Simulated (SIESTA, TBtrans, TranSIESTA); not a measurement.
# C4 chain between two Bi chains (relaxed at zero bias, lead layers held): electron transport, part 4 of 4

Aim: the current through C4 chain between two Bi chains (relaxed at zero bias, lead layers held) as the bias grows, with the potential solved under bias. The current runs along the third cell vector; the first and last atoms are layers of the leads.

SIESTA 5.4.2, TranSIESTA 5.4.2 and TBtrans 5.4.2; LDA, numerical atomic orbitals (DZP), PseudoDojo norm-conserving files converted to PSML; Green functions with half-infinite leads (the session's first sound run).

So far, transmission at the Fermi level: step 5 (T(E) at 0 V) 2.00; step 7 (bias -0.3 V) 1.99. Also open channels of the lead: step 5 3.00.

### Step 9. Transmission and current under bias, bias -0.6 V

This step: LDA, numerical atomic orbitals (DZP), PseudoDojo norm-conserving files converted to PSML; open system by non-equilibrium Green functions (TBtrans 5.4.2).

TBT.fdf

```
TS.Voltage -0.6 eV
%block TBT.k
  1 0 0 0.0
  0 1 0 0.0
  0 0 1 0.0
%endblock TBT.k
%block TBT.Contour.line
  from -2.0125 eV to 2.0125 eV
  delta 0.025 eV
  method mid-rule
%endblock TBT.Contour.line
TBT.T.Bulk true
TBT.DOS.Gf true
TBT.T.Eig 3
TBT.Elecs.Eta 0.0001 eV
TBT.DOS.A true
TBT.Current.Orb true
%include DEV.fdf
```

The run is started by

```sh
OMP_NUM_THREADS=1 mpirun -n 2 tbtrans TBT.fdf > main.tbt-0.6.out
```

The log of the run:

```text
[set-up: chosen lines alone; mixer, timer, moment and ruler lines and repeats of a warning are left out throughout]
                           *  WELCOME TO TBtrans  *
reinit: Reading from file TBT.fdf
reinit: System Label: DEV
tbt: Number of transport k-points = 1
tbt: Electronic temperature (reference)             =  300.0000 K
tbt: Voltage                                        =   -0.6000 Volts
tbt:           >> Electrodes <<
tbt: >> Left
tbt:   Chemical shift                               =   -0.300000 eV
tbt:   Electronic temperature                       =  300.000000 K
[...]
tbt:   Electronic temperature                       =  300.000000 K
tbt:   Electrode self-energy imaginary Eta          =  0.1000E-03 eV
ts:              >> TBtrans contour <<
 Left principal cell is perfect!
 Right principal cell is perfect!
Region (8): [A]-device
  [ 4 -- 11 ]
  [ 1 -- 3 ]
  [ 4 -- 5 ]
  [ 12 -- 14 ]
  [ 10 -- 11 ]
Region (4): [TRI] device region
tbt: [memory] sum of electrode and sparse: 1.005 MB
tbt: Estimated file size of DEV.TBT.nc: 6.554 MB
[...]
Currents (ensure entire Fermi function window):
Left -> Right, V [V] / I [A]: -.600000     V / -.452924E-04 A
Left -> Right, V [V] / P [W]: -.600000     V / -.135994E-04 W
```

The job ended after 2.2 s (2 MPI ranks of Arm Neoverse V2, shared host; peak memory 0.19 GiB).

One spin; bias -0.6 V. Transmission against energy, zero at the mean Fermi level:

```csv
energy (eV),transmission
-2.000,0.00133
-1.900,0.00132
-1.800,0.00131
-1.700,0.00129
-1.600,0.00128
-1.500,0.00126
-1.400,0.00124
-1.300,0.00124
-1.200,0.00150
-1.125,1.21
-1.100,0.939
-1.000,0.734
-0.900,0.790
-0.800,0.935
-0.700,1.14
-0.600,1.39
-0.500,1.64
-0.400,1.81
-0.300,1.91
-0.200,1.95
-0.100,1.96
0.000,1.96
0.100,1.97
0.200,1.96
0.300,1.91
0.400,1.81
0.500,1.66
0.600,1.49
0.700,1.32
0.800,1.17
0.900,1.06
1.000,0.977
1.100,0.937
1.200,0.941
1.300,1.01
1.400,1.22
1.450,1.47
1.500,0.00305
1.600,8.6e-4
1.700,7.3e-4
1.800,7.0e-4
1.900,7.0e-4
2.000,7.0e-4
```

The current is -90.6 μA for both spins, so I/V is 1.95 G0. TBtrans prints one spin, half of that. By hand: Landauer's sum over the window from -0.3 to 0.3 eV: T at five even points is 1.91, 1.95, 1.96, 1.96, 1.91, Simpson's rule gives a mean of 1.95, and I ≈ 77.48 µS × 1.95 × -0.6 V = -90.7 μA, with sharp Fermi edges.

### Step 10. The open system under bias, bias -0.9 V

This step: LDA, numerical atomic orbitals (DZP), PseudoDojo norm-conserving files converted to PSML; open system by non-equilibrium Green functions (TranSIESTA 5.4.2).

The bias moves on to -0.9 V from the last converged density.

DEV.fdf

```
SystemLabel DEV
NumberOfAtoms 14
NumberOfSpecies 2
%block ChemicalSpeciesLabel
  1 83 Bi
  2 6 C
%endblock ChemicalSpeciesLabel
LatticeConstant 1.0 Ang
%block LatticeVectors
  9.000000 0.000000 0.000000
  0.000000 9.000000 0.000000
  0.000000 0.000000 33.984600
%endblock LatticeVectors
AtomicCoordinatesFormat Ang
%block AtomicCoordinatesAndAtomicSpecies
  4.500000 4.500000 1.450000 1
  4.500000 4.500000 4.350000 1
  4.500000 4.500000 7.250000 1
  4.500000 4.500000 10.017211 1
  4.500000 4.500000 12.964582 1
  4.500000 4.500000 15.045428 2
  4.500000 4.500000 16.326942 2
  4.500000 4.500000 17.657667 2
  4.500000 4.500000 18.939175 2
  4.500000 4.500000 21.020024 1
  4.500000 4.500000 23.967392 1
  4.500000 4.500000 26.734600 1
  4.500000 4.500000 29.634600 1
  4.500000 4.500000 32.534600 1
%endblock AtomicCoordinatesAndAtomicSpecies
XC.Functional LDA
XC.Authors PW92
PAO.BasisSize DZP
PAO.EnergyShift 0.01 Ry
PAO.SplitNorm 0.15
Mesh.Cutoff 250 Ry
ElectronicTemperature 300 K
Spin non-polarized
MaxSCFIterations 120
SCF.MustConverge true
SCF.DM.Tolerance 0.002
SCF.H.Tolerance 0.03 eV
TS.SCF.DM.Tolerance 0.0001
TS.SCF.H.Tolerance 3.675e-04 Ry
SCF.Mixer.Method Pulay
SCF.Mixer.Weight 0.1
SCF.Mixer.History 4
WriteMullikenPop 1
%block kgrid.MonkhorstPack
  1 0 0 0.0
  0 1 0 0.0
  0 0 5 0.0
%endblock kgrid.MonkhorstPack
%block TS.Elecs
  Left
  Right
%endblock TS.Elecs
%block TS.Elec.Left
  HS ELEC.TSHS
  chemical-potential Left
  semi-inf-direction -A3
  electrode-position 1
  bulk true
  Eta 0.0001 eV
  Out-of-core true
  tbt.Out-of-core false
%endblock TS.Elec.Left
%block TS.Elec.Right
  HS ELEC.TSHS
  chemical-potential Right
  semi-inf-direction +A3
  electrode-position end -1
  bulk true
  Eta 0.0001 eV
  Out-of-core true
  tbt.Out-of-core false
%endblock TS.Elec.Right
%block TS.ChemPots
  Left
  Right
%endblock TS.ChemPots
%block TS.ChemPot.Left
  mu V/2
  contour.eq
    begin
      C-Left
      T-Left
    end
%endblock TS.ChemPot.Left
%block TS.Contour.C-Left
  part circle
  from -50.0 eV + V/2 to -10 kT + V/2
  points 25
  method g-legendre
%endblock TS.Contour.C-Left
%block TS.Contour.T-Left
  part tail
  from prev to inf
  points 10
  method g-fermi
%endblock TS.Contour.T-Left
%block TS.ChemPot.Right
  mu -V/2
  contour.eq
    begin
      C-Right
      T-Right
    end
%endblock TS.ChemPot.Right
%block TS.Contour.C-Right
  part circle
  from -50.0 eV - V/2 to -10 kT - V/2
  points 25
  method g-legendre
%endblock TS.Contour.C-Right
%block TS.Contour.T-Right
  part tail
  from prev to inf
  points 10
  method g-fermi
%endblock TS.Contour.T-Right
TS.Elecs.Neglect.Principal true
TS.Contours.Eq.Pole 2.5 eV
%block TS.Contours.nEq
  neq
%endblock TS.Contours.nEq
%block TS.Contour.nEq.neq
  part line
  from -|V|/2 - 5 kT to |V|/2 + 5 kT
  delta 0.02 eV
  method mid-rule
%endblock TS.Contour.nEq.neq
SaveElectrostaticPotential true
DM.UseSaveDM true
SolutionMethod transiesta
TS.Voltage -0.9 eV
TS.SCF.dQ.Converge false
TS.Contours.nEq.Eta 0.005 eV
```

The run is started by

```sh
OMP_NUM_THREADS=1 mpirun -n 2 siesta DEV.fdf > main.scf-0.9.out
```

The log of the run:

```text
[...]
initatomlists: Number of atoms, orbitals, and projectors:     14   232   212
siesta: k-grid: Number of k-points = 3
ts: Voltage                                         =   -0.9000 Volts
Attempting to read DM, EDM from TSDE file... Succeeded...
InitMesh: MESH = 90 x 90 x 324 = 2624400
[...]
iscf     Eharris(eV)        E_KS(eV)     FreeEng(eV)     dDmax    Ef(eV) dHmax(eV)
[...]
ts-scf:    8   -26811.705587   -26811.707971   -26811.707971  0.001183 -4.313559  0.008039
ts-q:    75.088    44.017     1.000    44.017     0.982  0.363E-01
[...]
ts-q:    75.088    44.017     1.000    44.017     0.982  0.362E-01
ts-scf:   11   -26811.702184   -26811.704168   -26811.704168  0.000057 -4.313559  0.001696
[...]
SCF Convergence by DM+H criterion
max |DM_out - DM_in|         :     0.0000566933
max |H_out - H_in|      (eV) :     0.0016961612
     Q(TS) - Q(dev)          :     0.0362059384
SCF cycle converged after 11 iterations
Total charge                  [Q]  :    166.03621
Excess charge                [dQ]  :  3.62059E-02
siesta:         Total =  -22911.093175
siesta:         Fermi =      -4.313559
dhscf: Vacuum level (max, mean) =    0.489870    0.115708 eV
Job completed
```

It took 13 s on 2 MPI ranks; peak memory 0.66 GiB.

Electrostatic, mean over the points within 1.5 Å of the atoms' projections. Potential energy less that at 0 V, bias -0.9 V against z:

z (Å), potential energy less that at 0 V, bias -0.9 V (eV) and a bar from the least value:
```
        0     -0.450 
        1     -0.430 #
        2     -0.411 ##
        3     -0.394 ##
        4     -0.379 ###
        5     -0.370 ###
        6     -0.372 ###
        7     -0.403 ##
        8     -0.465 
        9     -0.368 ###
       10     -0.103 ############
       11     -0.175 ##########
       12     -0.110 ############
       13     -0.128 ###########
       14     -0.171 ##########
       15     -0.051 ##############
       16     -0.016 ###############
       17     -0.053 ##############
       18      0.070 ##################
       19      0.022 ################
       20      0.000 ################
       21      0.074 ##################
       22      0.110 ###################
       23      0.183 ######################
       24      0.080 ##################
       25      0.306 ##########################
       26      0.392 #############################
       27      0.355 ###########################
       28      0.339 ###########################
       29      0.349 ###########################
       30      0.367 ############################
       31      0.389 #############################
       32      0.410 #############################
       33      0.432 ##############################
```

The open region is not held to a fixed charge; it ends 0.036 electron over neutrality, which can shift levels. Over a third of the bias falls in the electrode layers or within 2 Å of them; a longer scattering region was not tried.

### Step 11. Comparing the runs

Results by setting:

```csv
bias (V),excess charge of the open region (e)
-0.9,0.0362
-0.6,0.0426
-0.3,0.0468
```

The runs together. Potential energy less that at 0 V against z:

```csv
z (Å),-0.9 (eV),-0.6 (eV),-0.3 (eV)
0,-0.450,-0.300,-0.150
1,-0.430,-0.286,-0.143
2,-0.411,-0.272,-0.136
3,-0.394,-0.260,-0.129
4,-0.379,-0.249,-0.123
5,-0.370,-0.241,-0.119
6,-0.372,-0.241,-0.118
7,-0.403,-0.261,-0.127
8,-0.465,-0.302,-0.146
9,-0.368,-0.240,-0.117
10,-0.103,-0.0651,-0.0326
11,-0.175,-0.110,-0.0554
12,-0.110,-0.0439,-0.0156
13,-0.128,-0.0399,-0.00635
14,-0.171,-0.0759,-0.0224
15,-0.0514,-0.0318,-0.0144
16,-0.0164,-0.00576,-0.00367
17,-0.0531,-0.0235,-0.00591
18,0.0701,0.0330,0.0103
19,0.0220,0.0206,0.0117
20,-8.0e-5,-8.5e-4,0.00326
21,0.0737,0.0187,0.00138
22,0.110,0.0518,0.0188
23,0.183,0.118,0.0578
24,0.0804,0.0511,0.0278
25,0.306,0.209,0.108
26,0.392,0.268,0.137
27,0.355,0.239,0.121
28,0.339,0.226,0.114
29,0.349,0.232,0.117
30,0.367,0.244,0.122
31,0.389,0.258,0.129
32,0.410,0.273,0.136
33,0.432,0.287,0.144
```

### Step 12. Transmission and current under bias, bias -0.9 V

This step: LDA, numerical atomic orbitals (DZP), PseudoDojo norm-conserving files converted to PSML; open system by non-equilibrium Green functions (TBtrans 5.4.2).

Edit TBT.fdf of step 9 so:

```diff
@@ -1,2 +1,2 @@
-TS.Voltage -0.6 eV
+TS.Voltage -0.9 eV
 %block TBT.k
```

The run is started by

```sh
OMP_NUM_THREADS=1 mpirun -n 2 tbtrans TBT.fdf > main.tbt-0.9.out
```

The log of the run:

```text
[set-up: chosen lines alone; mixer, timer, moment and ruler lines and repeats of a warning are left out throughout]
                           *  WELCOME TO TBtrans  *
reinit: Reading from file TBT.fdf
reinit: System Label: DEV
tbt: Number of transport k-points = 1
tbt: Electronic temperature (reference)             =  300.0000 K
tbt: Voltage                                        =   -0.9000 Volts
tbt:           >> Electrodes <<
tbt: >> Left
tbt:   Chemical shift                               =   -0.450000 eV
tbt:   Electronic temperature                       =  300.000000 K
[...]
tbt:   Electronic temperature                       =  300.000000 K
tbt:   Electrode self-energy imaginary Eta          =  0.1000E-03 eV
ts:              >> TBtrans contour <<
 Left principal cell is perfect!
 Right principal cell is perfect!
Region (8): [A]-device
  [ 4 -- 11 ]
  [ 1 -- 3 ]
  [ 4 -- 5 ]
  [ 12 -- 14 ]
  [ 10 -- 11 ]
Region (4): [TRI] device region
tbt: [memory] sum of electrode and sparse: 1.005 MB
tbt: Estimated file size of DEV.TBT.nc: 6.554 MB
[...]
Currents (ensure entire Fermi function window):
Left -> Right, V [V] / I [A]: -.900000     V / -.642320E-04 A
Left -> Right, V [V] / P [W]: -.900000     V / -.290860E-04 W
```

The job ended after 2.2 s (2 MPI ranks; peak memory 0.19 GiB).

One spin; bias -0.9 V. The transmission by energy, zero at the mean Fermi level:

```csv
energy (eV),transmission
-2.000,0.00132
-1.800,0.00130
-1.600,0.00127
-1.400,0.00122
-1.200,0.00121
-1.000,0.0208
-0.800,0.972
-0.600,1.42
-0.400,1.77
-0.200,1.84
0.000,1.86
0.200,1.90
0.400,1.80
0.600,1.49
0.800,1.18
1.000,1.02
1.200,1.12
1.325,1.96
1.400,0.00143
1.600,7.1e-4
1.800,6.9e-4
2.000,7.0e-4
```

The current is -128 μA for both spins, so I/V is 1.84 G0. TBtrans prints one spin, half of that. By hand: Landauer's sum over the window from -0.45 to 0.45 eV: T at five even points is 1.72, 1.84, 1.86, 1.90, 1.74, Simpson's rule gives a mean of 1.85, and I ≈ 77.48 µS × 1.85 × -0.9 V = -129 μA, with sharp Fermi edges.

### Step 13. The series together

The runs compared:

```csv
bias (V),"current (A, both spins)"
-0.9,-1.28e-4
-0.6,-9.06e-5
-0.3,-4.62e-5
```

The runs together. Transmission against energy, zero at the mean Fermi level:

```csv
energy (eV),-0.9,-0.6,-0.3
-2.000,0.00132,0.00133,0.00134
-1.900,0.00131,0.00132,0.00133
-1.800,0.00130,0.00131,0.00131
-1.700,0.00128,0.00129,0.00130
-1.600,0.00127,0.00128,0.00128
-1.500,0.00125,0.00126,0.00126
-1.400,0.00122,0.00124,0.00127
-1.300,0.00121,0.00124,0.00187
-1.200,0.00121,0.00150,0.628
-1.100,0.00152,0.939,0.595
-1.000,0.0208,0.734,0.647
-0.900,0.830,0.790,0.755
-0.800,0.972,0.935,0.918
-0.700,1.18,1.14,1.13
-0.600,1.42,1.39,1.39
-0.500,1.64,1.64,1.63
-0.400,1.77,1.81,1.82
-0.300,1.83,1.91,1.93
-0.200,1.84,1.95,1.98
-0.100,1.84,1.96,1.99
0.000,1.86,1.96,1.99
0.100,1.89,1.97,1.99
0.200,1.90,1.96,1.97
0.300,1.88,1.91,1.91
0.400,1.80,1.81,1.81
0.500,1.66,1.66,1.67
0.600,1.49,1.49,1.50
0.700,1.32,1.32,1.33
0.800,1.18,1.17,1.18
0.900,1.07,1.06,1.06
1.000,1.02,0.977,0.966
1.100,1.02,0.937,0.909
1.200,1.12,0.941,0.883
1.300,1.60,1.01,0.890
1.325,1.96,1.04,0.897
1.400,0.00143,1.22,0.935
1.450,9.4e-4,1.47,0.976
1.500,8.0e-4,0.00305,1.03
1.600,7.1e-4,8.6e-4,1.12
1.700,6.9e-4,7.3e-4,0.00102
1.800,6.9e-4,7.0e-4,7.7e-4
1.900,6.9e-4,7.0e-4,7.1e-4
2.000,7.0e-4,7.0e-4,6.9e-4
```

### Step 14. Current against voltage

This step: LDA, numerical atomic orbitals (DZP), PseudoDojo norm-conserving files converted to PSML; open system by non-equilibrium Green functions (SIESTA post-processed).

The currents of all voltages are gathered, beside the estimate that a fixed zero-bias T(E) would give.

Table of current through one cell, both spins by bias:

```csv
bias (V),self-consistent (μA),from the zero-bias transmission (μA)
0.000,0,0
-0.300,-46.2,-46.3
-0.600,-90.6,-91.9
-0.900,-128,-135
```

### Step 15. What came out

| Quantity | Value |
| --- | --- |
| conductance, first run | 2.00 G₀ |
| largest force component left on a free atom in the relaxation shown, at its settings | 0.00167 eV/Å |
| current at -0.9 V, first run | -128 μA |

In words: The junction conducts 2.00 G0 at zero bias and carries -128 μA at -0.9 V. The junction passes 67 % of what the lead's channels allow. At -0.9 V the self-consistent current is 0.95 times what the zero-bias transmission gives. The leads are evenly spaced chains of single atoms, an idealisation: real ones can dimerise or buckle, and some carry moments. Spin-orbit coupling is left out.

[Logs are printed without paths, hosts, clocks, repeated set-up lines and the standing remarks that a program may print on its own settings, such as how far it seeks lower states.]

[Hosts, paths, dates, database ids (printed as entryN), source tags and the programs' standing remarks are cut or masked in the printed files.]

[The hand estimate by Mott's formula is printed only where it lies within 25 % of the full integral.]
